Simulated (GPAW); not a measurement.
AsP (honeycomb bilayer), treated twice.

The cell holds 4 atoms: 2 P and 2 As. Cell: a = 3.393 Å, b = 3.393 Å, c = 16.900 Å, α = 90.0°, β = 90.0°, γ = 120.0°. It derives from AsP. Vacuum lies along c.

```xyz
4
Lattice="3.3933 0.0000 0.0000 -1.6967 2.9387 0.0000 0.0000 0.0000 16.9000" Properties=species:S:1:pos:R:3
P     0.0000    1.9591    6.9466
As    1.6967    0.9796    5.6282
P     0.0000    1.9591   11.2711
As    1.6967    0.9796    9.9536
```

The structure was relaxed with LDA. The runs that relaxed it are not among those shown.

The first (GPAW, one-shot HSE06 on LDA, PAW, 12×12×1 mesh, static) moved the gap on the mesh from 0.65 eV to 1.30 eV.

Q: What gap does the second give (GPAW, G0W0 on LDA, extrapolated in the cutoff, PAW, 12×12×1 mesh, screening to 80 eV, full frequency, Hilbert transform)?

1.71 eV, that is +0.41 eV from the first. The hybrid holds a fixed share of exchange, while G0W0 computes the screening of this system.

These stock PAW sets were not made for GW; the filled d or f shell of As lies in the frozen core, which bears on start and correction.

The many-body steps are scalar-relativistic: spin-orbit coupling is not in them.

Measured cost of this study's runs, whether or not they are used above (GPAW, AsP, 4 atoms, k-mesh 12×12×1, cutoff 450 eV):

| run | level | bands | screening cutoff | frequencies | hardware | wall time |
| --- | --- | --- | --- | --- | --- | --- |
| SCF | LDA | – | – | – | 8 MPI ranks of Arm Neoverse V1, shared host | 28 s |
| states at fixed density | LDA | 283 | – | – | 8 MPI ranks of Arm Neoverse V1, shared host | 3.9 min |
| hybrid levels | HSE06 on LDA | – | – | – | 8 MPI ranks of Arm Neoverse V1, overloaded host | 20 s |
| G0W0 | LDA | – | 80 eV | full frequency | 8 MPI ranks of Arm Neoverse V1, shared host | 27 min |

Each time is that of one step. Some steps read the files of earlier runs, which need not all be listed here.

[Paths, hosts, dates, memory and timing lines, banners, echoed tables and standing remarks are left out of the program output.]

[Logs are printed without paths, hosts, clocks, repeated set-up lines and the standing remarks that a program may print on its own settings, such as how far it seeks lower states.]

[Runs of the session that timed out or met a known fault of the program may be left out.]

[Hosts, paths, dates, database ids (printed as entryN), source tags and the programs' standing remarks are cut or masked in the printed files.]
